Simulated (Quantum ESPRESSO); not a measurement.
# Strain and the band edges of BeH2 (invented, CdI2 type)

Wanted: volume and shear deformation potentials of BeH2 (invented, CdI2 type), with elastic constants from the same runs. The cell was relaxed beforehand at this level; its volume lies 36.4 % under that of the starting entry.

Main program and level: Quantum ESPRESSO 7.5; DFT PBEsol, scalar-relativistic, plane waves, PseudoDojo norm-conserving pseudopotentials.

This is a report of a sequence of runs, with most program output left out.

## (1) Set-up

The structure is trigonal, space group P-3m1 (No. 164). Conventional cell: a = 2.312 Å, b = 2.312 Å, c = 4.103 Å, α = 90.00°, β = 90.00°, γ = 120.00°. Be has 6 H at 1.60 Å nearest. Nearest to H lie 3 Be at 1.60 Å. Farther neighbours are not listed.

Structure file:

```cif
data_structure
_symmetry_space_group_name_H-M 'P 1'
_symmetry_Int_Tables_number 1
_cell_length_a 2.3118
_cell_length_b 2.3118
_cell_length_c 4.1029
_cell_angle_alpha 90.000
_cell_angle_beta 90.000
_cell_angle_gamma 120.000
_cell_volume 18.99
loop_
_atom_site_label
_atom_site_type_symbol
_atom_site_fract_x
_atom_site_fract_y
_atom_site_fract_z
_atom_site_occupancy
Be1 Be 0.00000 0.00000 0.00000 1
H2 H 0.33333 0.66667 0.21505 1
H3 H 0.66667 0.33333 0.78495 1
```

## (2) Ground state

The self-consistent density of the unstrained cell, on which its band runs build.

scf.in

```
 &control
    calculation='scf',
    prefix='x',
    outdir='./tmp',
    pseudo_dir='./pseudo',
    tprnfor=.true.,
    tstress=.true.,
 /
 &system
    ibrav=0,
    nat=3,
    ntyp=2,
    ecutwfc=88.0,
    occupations='fixed',
    nbnd=5,
 /
 &electrons
    conv_thr=1.0d-12,
    mixing_beta=0.7,
    electron_maxstep=100,
 /
ATOMIC_SPECIES
 Be      9.0122  Be.upf
 H       1.0080  H.upf
CELL_PARAMETERS angstrom
     2.311763085    0.000000000    0.000000000
    -1.155881542    2.002045559    0.000000000
     0.000000000    0.000000000    4.102859969
ATOMIC_POSITIONS crystal
 Be     0.000000000   0.000000000   0.000000000
 H      0.333333333   0.666666667   0.215049775
 H      0.666666667   0.333333333   0.784950225
K_POINTS automatic
 9 9 4 0 0 0
```

The run is started by

```console
> OMP_NUM_THREADS=1 mpirun -n 4 pw.x -nk 4 -in scf.in > scf.out
```

Wall time 2.2 s (4 MPI ranks of Arm Neoverse V2, shared host); peak memory 0.08 GiB; 8.4 s of CPU time.

A gap read on the k-mesh alone can miss the band edges.

This step gave:

```
free energy                  : -408.9871 eV
energy per atom              : -136.3290 eV
volume per atom              : 6.330 Å³
pressure                     : -0.003333 GPa
gap on the ground-state mesh : 4.024 eV
```

At this level the gap is 4.02 eV on the k-mesh of the self-consistent run, which can miss the band edges.

## (3) Effective masses

Central differences along 13 directions give the curvature at each extremum. Two step lengths are used, which the caption names.

bands.in

```
 &control
  verbosity = 'high'
    calculation='bands',
    prefix='x',
    outdir='./tmp',
    pseudo_dir='./pseudo',
 /
 &system
  nbnd = 12
    ibrav=0,
    nat=3,
    ntyp=2,
    ecutwfc=88.0,
    occupations='fixed',
 /
 &electrons
  diago_full_acc = .true.
  diago_thr_init = 1.0d-9
    conv_thr=1.0d-12,
    mixing_beta=0.7,
    electron_maxstep=100,
 /
ATOMIC_SPECIES
 Be      9.0122  Be.upf
 H       1.0080  H.upf
CELL_PARAMETERS angstrom
     2.311763085    0.000000000    0.000000000
    -1.155881542    2.002045559    0.000000000
     0.000000000    0.000000000    4.102859969
ATOMIC_POSITIONS crystal
 Be     0.000000000   0.000000000   0.000000000
 H      0.333333333   0.666666667   0.215049775
 H      0.666666667   0.333333333   0.784950225
K_POINTS crystal
 212
   0.000000000  0.436137752 -0.339211633 1
   0.014717141  0.428779182 -0.339211633 1
   0.000000000  0.448883170 -0.339211633 1
   0.000000000  0.436137752 -0.313092015 1
   0.010406590  0.439946828 -0.339211633 1
   0.010406590  0.421922086 -0.339211633 1
   0.010406590  0.430934457 -0.320742274 1
   0.010406590  0.430934457 -0.357680992 1
      [... 204 more points cut here ...]
```

The run is started by

```console
> OMP_NUM_THREADS=1 mpirun -n 4 pw.x -nk 4 -in bands.in > bands.out
```

Elapsed: 7.6 s, on 4 MPI ranks; peak memory 0.08 GiB; 30 s of CPU time.

This step gave:

```
gap                             : 3.719 eV
least direct gap at the extrema : 4.091 eV
```

Principal masses from central differences at 0.008 and 0.03 1/Å; none where several bands meet, where no mass tensor could be fitted or where the gap at the point is too small for a parabola; 0.04 and 0.08 1/Å away from Γ, extrapolated to zero step, since the plane-wave count jumps with k; further search points (duplicates, points on the flank of a listed extremum, points without a mass tensor) are left out. Band extrema:

```
      band           point      k1      k2        k3  valleys in the zone  degeneracy  E - E_VBM (eV)  direct gap there (eV)  m1 (m_e)  m2 (m_e)  m3 (m_e)  DOS mass of one valley (m_e)  conductivity mass (m_e)  non-parabolicity (1/eV)
conduction  (0,0.44,-0.34)       0  0.4361   -0.3392                    6           1           3.719                  4.091     0.149     0.858       1.4                         0.564                    0.349                        -
conduction               Γ       0       0         0                    1           1           4.473                  8.585     0.235      1.32      1.32                         0.744                     0.52                        -
   valence        Γ-K 0.73  0.2436  0.2437  -1.00e-4                    6           1               0                  5.726     0.275      1.07      6.64                          1.25                    0.635                        -
```

The refined gap is 3.719 eV, 304 meV under the value on the ground-state mesh, which misses an extremum.

## (4) Ground state of the strained cell: uniform, +1 %

Uniform scaling of the cell gives the volume potentials and the stiffness against it.

The cell differs from the one that the last finished run ended in (a 2.312 → 2.335 Å, b 2.312 → 2.335 Å, c 4.103 → 4.144 Å).

relax.in

```
 &control
    calculation='relax',
    prefix='x',
    outdir='./tmp',
    pseudo_dir='./pseudo',
    tprnfor=.true.,
    tstress=.true.,
    forc_conv_thr=1.5d-04,
    etot_conv_thr=1.0d-06,
    nstep=40,
 /
 &system
    ibrav=0,
    nat=3,
    ntyp=2,
    ecutwfc=88.0,
    occupations='fixed',
    nbnd=5,
 /
 &electrons
    conv_thr=1.0d-10,
    mixing_beta=0.7,
    electron_maxstep=100,
 /
 &ions
 /
ATOMIC_SPECIES
 Be      9.0122  Be.upf
 H       1.0080  H.upf
CELL_PARAMETERS angstrom
     2.334880716    0.000000000    0.000000000
    -1.167440358    2.022066015    0.000000000
     0.000000000    0.000000000    4.143888569
ATOMIC_POSITIONS crystal
 Be     0.000000000   0.000000000   0.000000000
 H      0.333333333   0.666666667   0.215049775
 H      0.666666667   0.333333333   0.784950225
K_POINTS automatic
 9 9 4 0 0 0
```

The run is started by

```console
> OMP_NUM_THREADS=1 mpirun -n 4 pw.x -nk 4 -in relax.in > relax.out
```

It took 6 s on 4 MPI ranks; peak memory 0.13 GiB.

Relaxation path:

```
step  energy less that of the first step (eV)  largest force (eV/Å)
   1                                   0.0000                0.0972
   2                                  -0.0004                0.0838
   3                                  -0.0007                0.0690
   4                                  -0.0011                0.0467
   5                                  -0.0014                0.0132
   6                                  -0.0014                0.0000
   7                                  -0.0014                0.0000
```

The atoms that moved most (Å):

```
atom     dx     dy      dz  length
  H2  0.000  0.000  -0.014   0.014
  H3  0.000  0.000   0.014   0.014
```

Final coordinates:

```xyz
3
Lattice="2.3349 0.0000 0.0000 -1.1674 2.0221 0.0000 0.0000 0.0000 4.1439" Properties=species:S:1:pos:R:3 pbc="T T T"
Be    0.0000    0.0000    0.0000
H     0.0000    1.3480    0.8767
H     1.1674    0.6740    3.2671
```

The relaxation ends 0.5 meV an atom lower, with a largest force of 3.2e-5 eV/Å.

## (5) Strained cell: uniform, +1 %

The levels at the band extrema in this cell.

bands.in

```
 &control
  verbosity = 'high'
    calculation='bands',
    prefix='x',
    outdir='./tmp',
    pseudo_dir='./pseudo',
 /
 &system
  nbnd = 9
    ibrav=0,
    nat=3,
    ntyp=2,
    ecutwfc=88.0,
    occupations='fixed',
 /
 &electrons
  diago_full_acc = .true.
  diago_thr_init = 1.0d-9
    conv_thr=1.0d-10,
    mixing_beta=0.7,
    electron_maxstep=100,
 /
 ATOMIC_SPECIES
 Be      9.0122  Be.upf
 H       1.0080  H.upf
CELL_PARAMETERS angstrom
     2.334880716    0.000000000    0.000000000
    -1.167440358    2.022066015    0.000000000
     0.000000000    0.000000000    4.143888569
ATOMIC_POSITIONS crystal
 Be     0.000000000   0.000000000   0.000000000
 H      0.333333333   0.666666667   0.211574245
 H      0.666666667   0.333333333   0.788425755
K_POINTS crystal
 9
  -0.436137752  0.436137752  0.339211633 1
   0.000000000 -0.436137752  0.339211633 1
  -0.436137752  0.000000000 -0.339211633 1
  -0.487255112  0.243687907  0.000100390 1
  -0.243567205 -0.243687907  0.000100390 1
  -0.487255112  0.243567205 -0.000100390 1
  -0.243567205  0.487255112 -0.000100390 1
  -0.243687907 -0.243567205 -0.000100390 1
   0.243687907 -0.487255112 -0.000100390 1
```

The run is started by

```console
> OMP_NUM_THREADS=1 mpirun -n 4 pw.x -nk 4 -in bands.in > bands.out
```

Wall time 1 s (4 MPI ranks); peak memory 0.13 GiB; 3.6 s of CPU time.

From the highest filled level of the list; bands 1 to 3 are filled. Levels at the listed points:

```
     k1       k2        k3  band 1 (eV)  band 2 (eV)  band 3 (eV)  band 4 (eV)  band 5 (eV)  band 6 (eV)
-0.4361   0.4361    0.3392       -97.76       -4.868       -0.354        3.744        7.199        12.52
      0  -0.4361    0.3392       -97.76       -4.868       -0.354        3.744        7.199        12.52
-0.4361        0   -0.3392       -97.76       -4.868       -0.354        3.744        7.199        12.52
-0.4873   0.2437   1.00e-4       -97.76       -5.017            0        5.693        7.404        10.42
-0.2436  -0.2437   1.00e-4       -97.76       -5.017            0        5.693        7.404        10.42
-0.4873   0.2436  -1.00e-4       -97.76       -5.017            0        5.693        7.404        10.42
-0.2436   0.4873  -1.00e-4       -97.76       -5.017            0        5.693        7.404        10.42
-0.2437  -0.2436  -1.00e-4       -97.76       -5.017            0        5.693        7.404        10.42
 0.2437  -0.4873  -1.00e-4       -97.76       -5.017            0        5.693        7.404        10.42
```

## (6) Ground state of the strained cell: uniform, -1 %

The same strain reversed: the difference of the two runs gives the linear term.

The cell differs from the one that the last finished run ended in (a 2.335 → 2.289 Å, b 2.335 → 2.289 Å, c 4.144 → 4.062 Å).

Edit relax.in of step 4 so:

```diff
@@ -30,5 +30,5 @@
 CELL_PARAMETERS angstrom
-     2.334880716    0.000000000    0.000000000
-    -1.167440358    2.022066015    0.000000000
-     0.000000000    0.000000000    4.143888569
+     2.288645454    0.000000000    0.000000000
+    -1.144322727    1.982025104    0.000000000
+     0.000000000    0.000000000    4.061831369
 ATOMIC_POSITIONS crystal
```

The run is started by

```console
> OMP_NUM_THREADS=1 mpirun -n 4 pw.x -nk 4 -in relax.in > relax.out
```

Wall time 4.2 s (4 MPI ranks); peak memory 0.13 GiB; 16 s of CPU time.

Relaxation path:

```
step  energy less that of the first step (eV)  largest force (eV/Å)
   1                                   0.0000                0.1029
   2                                  -0.0004                0.0875
   3                                  -0.0008                0.0707
   4                                  -0.0012                0.0455
   5                                  -0.0015                0.0078
   6                                  -0.0015                0.0000
```

The atoms that moved most (Å):

```
atom     dx     dy      dz  length
  H2  0.000  0.000   0.014   0.014
  H3  0.000  0.000  -0.014   0.014
```

The relaxed structure:

```
CELL_PARAMETERS angstrom
2.28865 0.00000 0.00000
-1.14432 1.98203 0.00000
0.00000 0.00000 4.06183
ATOMIC_POSITIONS crystal
Be 0.00000 0.00000 0.00000
H 0.33333 0.66667 0.21856
H 0.66667 0.33333 0.78144
```

The relaxation ends 0.5 meV an atom lower, with a largest force of 2.0e-5 eV/Å.

## (7) Strained cell: uniform, -1 %

Edit bands.in of step 5 so:

```diff
@@ -26,9 +26,9 @@
 CELL_PARAMETERS angstrom
-     2.334880716    0.000000000    0.000000000
-    -1.167440358    2.022066015    0.000000000
-     0.000000000    0.000000000    4.143888569
+     2.288645454    0.000000000    0.000000000
+    -1.144322727    1.982025104    0.000000000
+     0.000000000    0.000000000    4.061831369
 ATOMIC_POSITIONS crystal
  Be     0.000000000   0.000000000   0.000000000
- H      0.333333333   0.666666667   0.211574245
- H      0.666666667   0.333333333   0.788425755
+ H      0.333333333   0.666666667   0.218560594
+ H      0.666666667   0.333333333   0.781439406
 K_POINTS crystal
```

The run is started by

```console
> OMP_NUM_THREADS=1 mpirun -n 4 pw.x -nk 4 -in bands.in > bands.out
```

Elapsed: 0.92 s, on 4 MPI ranks; peak memory 0.13 GiB.

From the highest filled level of the list; bands 1 to 3 are filled. Levels at the listed points:

```
     k1       k2        k3  band 1 (eV)  band 2 (eV)  band 3 (eV)  band 4 (eV)  band 5 (eV)  band 6 (eV)
-0.4361   0.4361    0.3392        -97.7       -5.019      -0.3926        3.692        7.278        13.03
      0  -0.4361    0.3392        -97.7       -5.019      -0.3926        3.692        7.278        13.03
-0.4361        0   -0.3392        -97.7       -5.019      -0.3926        3.692        7.278        13.03
-0.4873   0.2437   1.00e-4        -97.7       -5.194            0         5.76        7.571        10.54
-0.2436  -0.2437   1.00e-4        -97.7       -5.194            0         5.76        7.571        10.54
-0.4873   0.2436  -1.00e-4        -97.7       -5.194            0         5.76        7.571        10.54
-0.2436   0.4873  -1.00e-4        -97.7       -5.194            0         5.76        7.571        10.54
-0.2437  -0.2436  -1.00e-4        -97.7       -5.194            0         5.76        7.571        10.54
 0.2437  -0.4873  -1.00e-4        -97.7       -5.194            0         5.76        7.571        10.54
```

## (8) Ground state of the strained cell: along x, +1 %

A stretch along x gives the potentials and stresses for that axis.

The cell differs from the one that the last finished run ended in (a 2.289 → 2.335 Å, b 2.289 → 2.318 Å, c 4.062 → 4.103 Å, γ 120.0 → 120.2°).

Edit relax.in of step 6 so:

```diff
@@ -30,5 +30,5 @@
 CELL_PARAMETERS angstrom
-     2.288645454    0.000000000    0.000000000
-    -1.144322727    1.982025104    0.000000000
-     0.000000000    0.000000000    4.061831369
+     2.334880716    0.000000000    0.000000000
+    -1.167440358    2.002045559    0.000000000
+     0.000000000    0.000000000    4.102859969
 ATOMIC_POSITIONS crystal
```

The run is started by

```console
> OMP_NUM_THREADS=1 mpirun -n 4 pw.x -nk 4 -in relax.in > relax.out
```

It took 9.2 s on 4 MPI ranks; peak memory 0.13 GiB; 36 s of CPU time.

No atom moved by 0.005 Å in the relaxation.

## (9) Strained cell: along x, +1 %

Edit bands.in of step 7 so:

```diff
@@ -26,9 +26,9 @@
 CELL_PARAMETERS angstrom
-     2.288645454    0.000000000    0.000000000
-    -1.144322727    1.982025104    0.000000000
-     0.000000000    0.000000000    4.061831369
+     2.334880716    0.000000000    0.000000000
+    -1.167440358    2.002045559    0.000000000
+     0.000000000    0.000000000    4.102859969
 ATOMIC_POSITIONS crystal
  Be     0.000000000   0.000000000   0.000000000
- H      0.333333333   0.666666667   0.218560594
- H      0.666666667   0.333333333   0.781439406
+ H      0.333136580   0.666273161   0.214443093
+ H      0.666863420   0.333726839   0.785556907
 K_POINTS crystal
```

The run is started by

```console
> OMP_NUM_THREADS=1 mpirun -n 4 pw.x -nk 4 -in bands.in > bands.out
```

The job ended after 1 s (4 MPI ranks; peak memory 0.13 GiB).

From the highest filled level of the list; bands 1 to 3 are filled. Levels at the listed points:

```
     k1       k2        k3  band 1 (eV)  band 2 (eV)  band 3 (eV)  band 4 (eV)  band 5 (eV)  band 6 (eV)
-0.4361   0.4361    0.3392       -97.77       -4.955      -0.4285        3.646        7.135        12.73
      0  -0.4361    0.3392       -97.77        -4.88      -0.3183         3.77        7.287         12.4
-0.4361        0   -0.3392       -97.77       -4.955      -0.4285        3.646        7.135        12.73
-0.4873   0.2437   1.00e-4       -97.77       -5.132      -0.0582        5.667        7.425         10.4
-0.2436  -0.2437   1.00e-4       -97.77       -5.078            0        5.706        7.404        10.44
-0.4873   0.2436  -1.00e-4       -97.77       -5.132      -0.0582        5.667        7.425         10.4
-0.2436   0.4873  -1.00e-4       -97.77       -5.078            0        5.706        7.404        10.44
-0.2437  -0.2436  -1.00e-4       -97.77       -5.078     -1.00e-4        5.706        7.404        10.44
 0.2437  -0.4873  -1.00e-4       -97.77       -5.078     -1.00e-4        5.706        7.404        10.44
```

## (10) Ground state of the strained cell: along x, -1 %

The cell differs from the one that the last finished run ended in (a 2.335 → 2.289 Å, b 2.318 → 2.306 Å, γ 120.2 → 119.8°).

Edit relax.in of step 8 so:

```diff
@@ -30,4 +30,4 @@
 CELL_PARAMETERS angstrom
-     2.334880716    0.000000000    0.000000000
-    -1.167440358    2.002045559    0.000000000
+     2.288645454    0.000000000    0.000000000
+    -1.144322727    2.002045559    0.000000000
      0.000000000    0.000000000    4.102859969
```

The run is started by

```console
> OMP_NUM_THREADS=1 mpirun -n 4 pw.x -nk 4 -in relax.in > relax.out
```

The job ended after 7.9 s (4 MPI ranks; peak memory 0.13 GiB; 31 s of CPU time).

No atom moved by 0.005 Å in the relaxation.

## (11) Strained cell: along x, -1 %

Edit bands.in of step 9 so:

```diff
@@ -26,4 +26,4 @@
 CELL_PARAMETERS angstrom
-     2.334880716    0.000000000    0.000000000
-    -1.167440358    2.002045559    0.000000000
+     2.288645454    0.000000000    0.000000000
+    -1.144322727    2.002045559    0.000000000
      0.000000000    0.000000000    4.102859969
@@ -31,4 +31,4 @@
  Be     0.000000000   0.000000000   0.000000000
- H      0.333136580   0.666273161   0.214443093
- H      0.666863420   0.333726839   0.785556907
+ H      0.333507528   0.667015056   0.215668140
+ H      0.666492472   0.332984944   0.784331860
 K_POINTS crystal
```

The run is started by

```console
> OMP_NUM_THREADS=1 mpirun -n 4 pw.x -nk 4 -in bands.in > bands.out
```

It took 0.99 s on 4 MPI ranks; peak memory 0.13 GiB.

From the highest filled level of the list; bands 1 to 3 are filled. Levels at the listed points:

```
     k1       k2        k3  band 1 (eV)  band 2 (eV)  band 3 (eV)  band 4 (eV)  band 5 (eV)  band 6 (eV)
-0.4361   0.4361    0.3392       -97.74       -4.987      -0.3738        3.735        7.284        12.75
      0  -0.4361    0.3392       -97.74       -5.065      -0.4867        3.607        7.127        13.09
-0.4361        0   -0.3392       -97.74       -4.987      -0.3738        3.735        7.284        12.75
-0.4873   0.2437   1.00e-4       -97.74       -5.134            0        5.727          7.5         10.5
-0.2436  -0.2437   1.00e-4       -97.74        -5.19      -0.0623        5.682        7.525        10.46
-0.4873   0.2436  -1.00e-4       -97.74       -5.134            0        5.727          7.5         10.5
-0.2436   0.4873  -1.00e-4       -97.74        -5.19      -0.0623        5.682        7.525        10.46
-0.2437  -0.2436  -1.00e-4       -97.74        -5.19      -0.0622        5.682        7.524        10.46
 0.2437  -0.4873  -1.00e-4       -97.74        -5.19      -0.0622        5.682        7.524        10.46
```

## (12) Ground state of the strained cell: along z, +1 %

A stretch along z gives the potentials and stresses for that axis.

The cell differs from the one that the last finished run ended in (a 2.289 → 2.312 Å, b 2.306 → 2.312 Å, c 4.103 → 4.144 Å, γ 119.8 → 120.0°).

Edit relax.in of step 10 so:

```diff
@@ -30,5 +30,5 @@
 CELL_PARAMETERS angstrom
-     2.288645454    0.000000000    0.000000000
-    -1.144322727    2.002045559    0.000000000
-     0.000000000    0.000000000    4.102859969
+     2.311763085    0.000000000    0.000000000
+    -1.155881542    2.002045559    0.000000000
+     0.000000000    0.000000000    4.143888569
 ATOMIC_POSITIONS crystal
```

The run is started by

```console
> OMP_NUM_THREADS=1 mpirun -n 4 pw.x -nk 4 -in relax.in > relax.out
```

It took 5.8 s on 4 MPI ranks; peak memory 0.13 GiB; 23 s of CPU time.

(Part 1 of 2 ends here.)

[Launcher and loader lines and one remark on files are left out of these logs.]

[Logs are printed without paths, hosts, clocks, repeated set-up lines and the standing remarks that a program may print on its own settings, such as how far it seeks lower states.]

[Hosts, paths, dates, database ids (printed as entryN), source tags and the programs' standing remarks are cut or masked in the printed files.]
